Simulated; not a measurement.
# Metal on semiconductor: SiC/AlN/TiB2, part 4 of 5

Wanted: barrier heights, local density of states and T(E) for SiC/AlN/TiB2. The semiconductor is SiC zinc blende(111), undoped, with its far face capped by hydrogen, and the metal is TiB2 AlB2(0001), with AlN wurtzite(0001) between them (whole bilayers). After relaxation the nearest pair at the metal is Ti–Al at 2.93 Å, at a slant. The common net has a side of 3.097 Å, which strains the semiconductor by +0.0 %, the layer between by -1.1 % and the metal by +2.2 %, against typed lattice constants near PBE's. The first steps treat the bulk crystals alone.

PBE DFT, plane waves, PAW files (the session's first sound run).

So far, channels of the lower lead: step 5 (the contact's transmission, atomic planes in the barrier 4 …) 0.0278.

## 6. The contact's transmission, atomic planes in the barrier 8, gap between the electrodes 12.47 Å

Level of this step: PBE DFT, plane waves, PAW files; ballistic transmission by layer matching between semi-infinite leads.

System of this step: SiC/AlN/TiB2. The cell holds 41 atoms: 7 C, 7 Si, 4 N, 4 Al, 6 Ti, 12 B and 1 H. Its edges and angles: a = 3.097 Å, b = 3.097 Å, c = 60.856 Å, α = 90.0°, β = 90.0°, γ = 120.0°. Regions: left electrode, 14 atoms (7 C and 7 Si); barrier, 8 atoms (4 N and 4 Al); right electrode, 18 atoms (6 Ti and 12 B). Vacuum lies along c.

A thicker layer between them.

The input, input.yaml:

```yaml
crystal:
  lattice:
    - [3.097, 0.0, 0.0]
    - [-1.5485, 2.6820806755, 0.0]
    - [0.0, 0.0, 60.8560521614]
  atoms:
    - { symbol: C, position: [0.66666667, 0.33333333, 0.133100977] }
    - { symbol: Si, position: [0.0, 0.0, 0.1434879363] }
    - { symbol: C, position: [0.0, 0.0, 0.1746526772] }
    - { symbol: Si, position: [0.33333333, 0.66666667, 0.1850396364] }
    - { symbol: C, position: [0.33333333, 0.66666667, 0.2162043773] }
    - { symbol: Si, position: [0.66666667, 0.33333333, 0.2265913366] }
    - { symbol: C, position: [0.66666667, 0.33333333, 0.2577560774] }
    - { symbol: Si, position: [0.0, 0.0, 0.2681430367] }
    - { symbol: C, position: [0.0, 0.0, 0.2993077776] }
    - { symbol: Si, position: [0.33333333, 0.66666667, 0.3096947368] }
    - { symbol: C, position: [0.33333333, 0.66666667, 0.3408594777] }
    - { symbol: Si, position: [0.66666667, 0.33333333, 0.351246437] }
    - { symbol: C, position: [0.66666667, 0.33333333, 0.3826876513] }
    - { symbol: Si, position: [0.0, 0.0, 0.3922704709] }
    - { symbol: "N", position: [0.0, 0.0, 0.4221025667] }
    - { symbol: Al, position: [0.33333333, 0.66666667, 0.4331376036] }
    - { symbol: "N", position: [0.33333333, 0.66666667, 0.463855678] }
    - { symbol: Al, position: [0.0, 0.0, 0.4749696356] }
    - { symbol: "N", position: [0.0, 0.0, 0.5056893889] }
    - { symbol: Al, position: [0.33333333, 0.66666667, 0.5167942775] }
    - { symbol: "N", position: [0.33333333, 0.66666667, 0.5474985704] }
    - { symbol: Al, position: [0.0, 0.0, 0.5590282198] }
    - { symbol: Ti, position: [0.33333333, 0.66666667, 0.5972170832] }
    - { symbol: B, position: [0.66666667, 0.33333333, 0.6221518256] }
    - { symbol: B, position: [0.0, 0.0, 0.6223029994] }
    - { symbol: Ti, position: [0.33333333, 0.66666667, 0.6488176378] }
    - { symbol: B, position: [0.66666667, 0.33333333, 0.6750572852] }
    - { symbol: B, position: [0.0, 0.0, 0.6750572852] }
    - { symbol: Ti, position: [0.33333333, 0.66666667, 0.7012969326] }
    - { symbol: B, position: [0.66666667, 0.33333333, 0.72753658] }
    - { symbol: B, position: [0.0, 0.0, 0.72753658] }
    - { symbol: Ti, position: [0.33333333, 0.66666667, 0.7537762274] }
    - { symbol: B, position: [0.66666667, 0.33333333, 0.7800158748] }
    - { symbol: B, position: [0.0, 0.0, 0.7800158748] }
    - { symbol: Ti, position: [0.33333333, 0.66666667, 0.8062555221] }
    - { symbol: B, position: [0.66666667, 0.33333333, 0.8324951695] }
    - { symbol: B, position: [0.0, 0.0, 0.8324951695] }
    - { symbol: Ti, position: [0.33333333, 0.66666667, 0.8587348169] }
    - { symbol: B, position: [0.66666667, 0.33333333, 0.8849744643] }
    - { symbol: B, position: [0.0, 0.0, 0.8849744643] }
    - { symbol: H, position: [0.66666667, 0.33333333, 0.1150255357] }
kpoints:
  mp_grid: { grid: [12, 12, 1] }
scf:
  occupations: { method: fermi_dirac, width: 0.1 }
  max_iter: 150
hamiltonian:
  xc: pbe
efield:
  axis: 3
  dipole_correction: true
output:
  transmission:
    kmesh: [18, 18]
    e_range: [-2.5, 2.5]
    de: 0.05
    leads: [[5, 7], [31, 34]]
  dos: { projected: true, e_range: [-6, 5], de: 0.05 }
  write_potential: true
  write_density: true
  volumetric_format: npy
```

Command:

```sh
> dft run input.yaml --threads 4 --pin off --max-ram 16384MiB --backend cpu --events-out ev --progress --plain --runs-dir out
```

Numbers of over 12 decimals in the logs are rounded to 6 here.

The program printed:

```text
[...]
Crystal: 41 atoms, lattice volume = 505.495 Å³
Basis set: ecut = 420 eV, 9839 PW (Γ)
Bands: 140, of which v1, the nominal top of the filled ones, is band 99 counted from 1 (98 counted from 0)
Symmetry: 6 space group operations
[...]
k-points: 19 of 144 (time reversal used)
[...]
SCF iter   1: F=—  HF=-26807.730188 eV  |F-HF|=—  |Δ(HF+E_count)|=         —  Δρ=5.51e-3  dr2=2.16e1  ethr=1.77e-3  p=-0.100 e·Å  D=-3.58e-2 V/Å  ΔV_dip=2.18 eV  dr2_dipole=2.58e1  V_vac-E_F(+/−)=5.92/3.74 eV  ⟨swp⟩=10.0  Hψ=15010  notcnv=0  defer=121
[...]
SCF iter  23: F=-26807.234249 eV  HF=-26807.234249 eV  |F-HF|=4.45e-8  |Δ(HF+E_count)|=   1.45e-8  Δρ=1.30e-6  dr2=5.14e-8  ethr=5.08e-11  p=-0.158 e·Å  D=-5.65e-2 V/Å  ΔV_dip=3.44 eV  dr2_dipole=3.80e-9  V_vac-E_F(+/−)=6.17/2.74 eV  ⟨swp⟩=24.4  Hψ=12095  notcnv=0
[...]
SCF 1 converged in 23 iterations: F = -26807.234249 eV  dr2 = 5.14e-8
[...]
transmission: 177 of 1739 steps passed
transmission: 349 of 1739 steps passed
[...]
transmission: 1739 of 1739 steps passed
[...]
SCF converged after 23 iterations
Free energy (F): -26807.234249 eV
[...]
Internal energy: -26807.069363 eV  (E = F + TS)
E sigma→0 (E₀):  -26807.151806 eV
Entropy (-TS):   -0.164886 eV (-4.022 meV/atom)
Fermi energy:    8.446920 eV
Dipole field:    D = -0.056495 V/Å  (p = -0.157822 e·Å, saw-weighted, corrected)
Work function:   Φ+ = 6.1706 eV (in doubt: plateau slope 3.6e-2 eV/Å)   Φ− = 2.7360 eV
[...]
--- Band table (eV; the first three rows and the last of 19) ---
  k-point 0: bands = [... 95 lower, 8.4592, 8.4592, 8.5664, 8.5664, 8.8997, 8.9750, 8.9750, 9.2545, ... 37 higher]
  k-point 1: bands = [... 95 lower, 8.4540, 8.5343, 8.7242, 8.8106, 8.9165, 9.1180, 9.1436, 9.3495, ... 37 higher]
  k-point 2: bands = [... 95 lower, 7.9645, 7.9671, 8.3333, 8.8687, 9.2196, 9.2549, 9.4609, 9.4775, ... 37 higher]
  k-point 18: bands = [... 95 lower, 6.7859, 7.4961, 8.0921, 8.7936, 8.7936, 10.1335, 10.1368, 10.2444, ... 37 higher]
--- Transmission ---
  basis      : 73 plane waves across, 47 finite elements along
  points     : 37, standing for a mesh of 18 x 18
[...]
channels       : 2.777778e-2 a spin
[...]
slowest decay  : 0.0679 /Å at (0.4444, 0.0556)
[...]
channels       : 1.574074e-1 a spin
[...]
slowest decay  : 0.0151 /Å at (0.3889, 0.1667)
  junction   : crystal 0 to crystal 1, 16.95 to 44.17 Å
    transmission   : 0.000000e0 a spin
[...]
```

Elapsed: 2.3 min, on 4 threads of Intel Xeon Platinum 8375C at 2.90GHz (Ice Lake), shared host; peak memory 2.7 GiB; 9 min of CPU time.

This step gave:

* free energy: -26807.2342 eV
* Fermi energy: 8.447 eV
* potential step in the lower lead: 124.7 meV
* potential step in the upper lead: 52.1 meV

One spin. Transmission, zone mean against energy, zero at the Fermi level:

```
energy (eV)  transmission, zone mean
     -2.400                   4.7e-5
     -2.200                   4.8e-5
     -2.000                   3.0e-5
     -1.800                   6.3e-5
     -1.600                   2.0e-5
     -1.400                        0
     -1.200                        0
     -1.000                        0
     -0.800                        0
     -0.600                        0
     -0.400                        0
     -0.200                        0
      0.000                        0
      0.200                        0
      0.400                        0
      0.600                   3.3e-8
      0.800                   3.2e-6
      1.000                   2.5e-5
      1.200                  0.00122
      1.350                   0.0241
      1.400                  0.00641
      1.600                  0.00327
      1.800                  0.00445
      2.000                   0.0199
      2.150                   0.0839
      2.200                   0.0518
      2.350                    0.133
      2.400                    0.126
```

One spin. The open channels, zone mean by energy, zero at the Fermi level:

```
energy (eV)  lower lead  upper lead
      -2.50       0.972        1.05
      -2.35        0.75       0.901
      -2.25       0.620       0.827
      -2.10       0.472       0.744
      -1.95       0.380       0.670
      -1.80       0.287       0.725
      -1.70       0.157       0.781
      -1.55      0.0463       0.799
      -1.40           0       0.880
      -1.30           0       0.787
      -1.15           0       0.843
      -1.00           0       0.731
      -0.90           0       0.676
      -0.75           0       0.620
      -0.60           0       0.639
      -0.45           0       0.485
      -0.35           0       0.262
      -0.20           0       0.269
      -0.05     0.00926       0.176
       0.00      0.0278       0.157
       0.05      0.0278       0.269
       0.20      0.0648       0.509
       0.35       0.120       0.565
       0.45       0.120       0.639
       0.60       0.176       0.830
       0.75       0.176       0.960
       0.90       0.231        1.02
       1.00       0.306        1.03
       1.15       0.306        1.11
       1.30       0.343        1.26
       1.40       0.361        1.37
       1.55       0.472        1.41
       1.70       0.528        1.48
       1.80       0.565        1.63
       1.95       0.602        1.85
       2.10       0.639        1.96
       2.25       0.713        2.03
       2.35       0.806        1.92
       2.50       0.898        1.87
```

Projected DOS an atom over height of the atomic layer and energy from the Fermi level. Layers: H C Si C Si C Si C Si C Si C Si C Si N Al N Al N Al N Al Ti B2 Ti B2 Ti B2 Ti B2 Ti B2 Ti B2; projections on atoms miss part of the total, and the computed bands can run out at the top of the range; a column is the mean of 3 neighbouring layers, the last of those left over.

Ten even steps from '0' (0.00 states/eV) to '9' (1.89 states/eV), each cell a mean:
```
111111121211
111110122321
111121232322
112111133436
000112135958
000012124845
000000032533
000000041312
000000021211
000000000101
000000010104
000000021111
000000041213
000000011212
121100012223
132200023332
132310132222
132322322221
132323422121
132324211111
121224111111
111224111111
```
Columns: height of the atomic layer (Å) from 7.94 to 53.1 (not evenly spaced); rows upwards: energy from the Fermi level (eV) from -6 to 5.

The semiconductor's channels close between -1.55 and -0.15 eV. In the worse lead the potential repeats within 125 meV, which the program flags as too much for a lead, so a field runs through the lead, as a polar stacking gives, or the lead is short. At one or more of this run's solves the program warned of density in the dipole ramp over its bound, where dipole, forces and levels can be off.

## 7. The contact's transmission, atomic planes in the barrier 12, gap between the electrodes 17.56 Å

System of this step: SiC/AlN/TiB2. The cell holds 45 atoms: 7 C, 7 Si, 6 N, 6 Al, 6 Ti, 12 B and 1 H. Its edges and angles: a = 3.097 Å, b = 3.097 Å, c = 65.946 Å, α = 90.0°, β = 90.0°, γ = 120.0°. Regions: left electrode, 14 atoms (7 C and 7 Si); barrier, 12 atoms (6 N and 6 Al); right electrode, 18 atoms (6 Ti and 12 B). Vacuum lies along c.

A thicker layer between them.

The input, input.yaml:

```yaml
crystal:
  lattice:
    - [3.097, 0.0, 0.0]
    - [-1.5485, 2.6820806755, 0.0]
    - [0.0, 0.0, 65.9462283797]
  atoms:
    - { symbol: C, position: [0.66666667, 0.33333333, 0.1228273428] }
    - { symbol: Si, position: [0.0, 0.0, 0.1324125663] }
    - { symbol: C, position: [0.0, 0.0, 0.1611718015] }
    - { symbol: Si, position: [0.33333333, 0.66666667, 0.170757025] }
    - { symbol: C, position: [0.33333333, 0.66666667, 0.1995162602] }
    - { symbol: Si, position: [0.66666667, 0.33333333, 0.2091014837] }
    - { symbol: C, position: [0.66666667, 0.33333333, 0.2378607189] }
    - { symbol: Si, position: [0.0, 0.0, 0.2474459424] }
    - { symbol: C, position: [0.0, 0.0, 0.2762051776] }
    - { symbol: Si, position: [0.33333333, 0.66666667, 0.2857904011] }
    - { symbol: C, position: [0.33333333, 0.66666667, 0.3145496363] }
    - { symbol: Si, position: [0.66666667, 0.33333333, 0.3241348598] }
    - { symbol: C, position: [0.66666667, 0.33333333, 0.3531492284] }
    - { symbol: Si, position: [0.0, 0.0, 0.3619923812] }
    - { symbol: "N", position: [0.0, 0.0, 0.3895218339] }
    - { symbol: Al, position: [0.33333333, 0.66666667, 0.399705112] }
    - { symbol: "N", position: [0.33333333, 0.66666667, 0.4280521575] }
    - { symbol: Al, position: [0.0, 0.0, 0.4383082646] }
    - { symbol: "N", position: [0.0, 0.0, 0.4666568595] }
    - { symbol: Al, position: [0.33333333, 0.66666667, 0.4769045976] }
    - { symbol: "N", position: [0.33333333, 0.66666667, 0.5052389253] }
    - { symbol: Al, position: [0.0, 0.0, 0.5154950325] }
    - { symbol: "N", position: [0.0, 0.0, 0.5438436273] }
    - { symbol: Al, position: [0.33333333, 0.66666667, 0.5540913654] }
    - { symbol: "N", position: [0.33333333, 0.66666667, 0.5824256932] }
    - { symbol: Al, position: [0.0, 0.0, 0.5930654062] }
    - { symbol: Ti, position: [0.33333333, 0.66666667, 0.6283065947] }
    - { symbol: B, position: [0.66666667, 0.33333333, 0.6513167049] }
    - { symbol: B, position: [0.0, 0.0, 0.6514562101] }
    - { symbol: Ti, position: [0.33333333, 0.66666667, 0.6759242693] }
    - { symbol: B, position: [0.66666667, 0.33333333, 0.7001385631] }
    - { symbol: B, position: [0.0, 0.0, 0.7001385631] }
    - { symbol: Ti, position: [0.33333333, 0.66666667, 0.7243528569] }
    - { symbol: B, position: [0.66666667, 0.33333333, 0.7485671507] }
    - { symbol: B, position: [0.0, 0.0, 0.7485671507] }
    - { symbol: Ti, position: [0.33333333, 0.66666667, 0.7727814445] }
    - { symbol: B, position: [0.66666667, 0.33333333, 0.7969957384] }
    - { symbol: B, position: [0.0, 0.0, 0.7969957384] }
    - { symbol: Ti, position: [0.33333333, 0.66666667, 0.8212100322] }
    - { symbol: B, position: [0.66666667, 0.33333333, 0.845424326] }
    - { symbol: B, position: [0.0, 0.0, 0.845424326] }
    - { symbol: Ti, position: [0.33333333, 0.66666667, 0.8696386198] }
    - { symbol: B, position: [0.66666667, 0.33333333, 0.8938529136] }
    - { symbol: B, position: [0.0, 0.0, 0.8938529136] }
    - { symbol: H, position: [0.66666667, 0.33333333, 0.1061470864] }
kpoints:
  mp_grid: { grid: [12, 12, 1] }
scf:
  occupations: { method: fermi_dirac, width: 0.1 }
  max_iter: 150
hamiltonian:
  xc: pbe
efield:
  axis: 3
  dipole_correction: true
output:
  transmission:
    kmesh: [18, 18]
    e_range: [-2.5, 2.5]
    de: 0.05
    leads: [[5, 7], [35, 38]]
  dos: { projected: true, e_range: [-6, 5], de: 0.05 }
  write_potential: true
  write_density: true
  volumetric_format: npy
```

The program printed:

```text
[...]
Crystal: 45 atoms, lattice volume = 547.776 Å³
Basis set: ecut = 420 eV, 10625 PW (Γ)
Bands: 152, of which v1, the nominal top of the filled ones, is band 107 counted from 1 (106 counted from 0)
Symmetry: 6 space group operations
[...]
k-points: 19 of 144 (time reversal used)
[...]
points     : 37, standing for a mesh of 18 x 18
[...]
channels       : 2.777778e-2 a spin
[...]
slowest decay  : 0.0688 /Å at (0.4444, 0.0556)
[...]
channels       : 1.574074e-1 a spin
[...]
slowest decay  : 0.0156 /Å at (0.3889, 0.1667)
  junction   : crystal 0 to crystal 1, 16.95 to 49.26 Å
    transmission   : 0.000000e0 a spin
[...]
[key lines of the parts left out:]
SCF converged after 23 iterations
Free energy (F): -28655.665055 eV
Fermi energy:    8.564286 eV
Dipole field:    D = -0.052083 V/Å  (p = -0.157666 e·Å, saw-weighted, corrected)
Work function:   Φ+ = 6.1657 eV (in doubt: plateau slope 6.0e-2 eV/Å)   Φ− = 2.7372 eV
```

It took 2.7 min on 4 threads; peak memory 3.2 GiB.

The semiconductor's channels close between -1.55 and -0.15 eV. In the worse lead the potential repeats within 123 meV, which the program flags as too much for a lead, so a field runs through the lead, as a polar stacking gives, or the lead is short. At one or more of this run's solves the program warned of density in the dipole ramp over its bound, where dipole, forces and levels can be off.

## 8. Comparing the runs

Times are for 4 threads of Intel Xeon Platinum 8375C at 2.90GHz (Ice Lake), shared host. Results by setting:

```
no.  gap between the electrodes (Å)  potential step in the lower lead (meV)     time  memory (GiB)
  1                            7.38                                   126.2  1.9 min           2.3
  2                           12.47                                   124.7  2.3 min           2.7
  3                           17.56                                   123.3  2.7 min           3.2
```

The runs together. Transmission, zone mean against energy, zero at the Fermi level:

```
energy (eV)     7.38    12.47    17.56
     -2.400  0.00242   4.7e-5   2.1e-4
     -2.200  0.00166   4.8e-5   2.4e-6
     -2.000   8.3e-4   3.0e-5   1.7e-6
     -1.800  0.00175   6.3e-5   3.1e-6
     -1.600   8.0e-4   2.0e-5   8.9e-7
     -1.400        0        0        0
     -1.200        0        0        0
     -1.000        0        0        0
     -0.800        0        0        0
     -0.600        0        0        0
     -0.400        0        0        0
     -0.200        0        0        0
      0.000        0        0        0
      0.200        0        0        0
      0.400        0        0        0
      0.600   4.1e-6   3.3e-8   4.5e-9
      0.800   1.7e-4   3.2e-6   1.7e-7
      1.000  0.00192   2.5e-5   1.9e-6
      1.200   0.0211  0.00122   4.3e-5
      1.250   0.0527  0.00141   8.3e-5
      1.400   0.0270  0.00641   0.0237
      1.600   0.0329  0.00327   2.7e-4
      1.800   0.0337  0.00445   2.4e-4
      2.000   0.0373   0.0199  0.00287
      2.050   0.0588   0.0294  0.00462
      2.150   0.0474   0.0839   0.0107
      2.200   0.0475   0.0518   0.0151
      2.350    0.104    0.133   0.0308
      2.400    0.103    0.126   0.0306
```

(Continued in part 5 of 5.)

[Logs are printed without paths, hosts, clocks, repeated set-up lines and the standing remarks that a program may print on its own settings, such as how far it seeks lower states.]

[Hosts, paths, dates, database ids (printed as entryN), source tags and the programs' standing remarks are cut or masked in the printed files.]
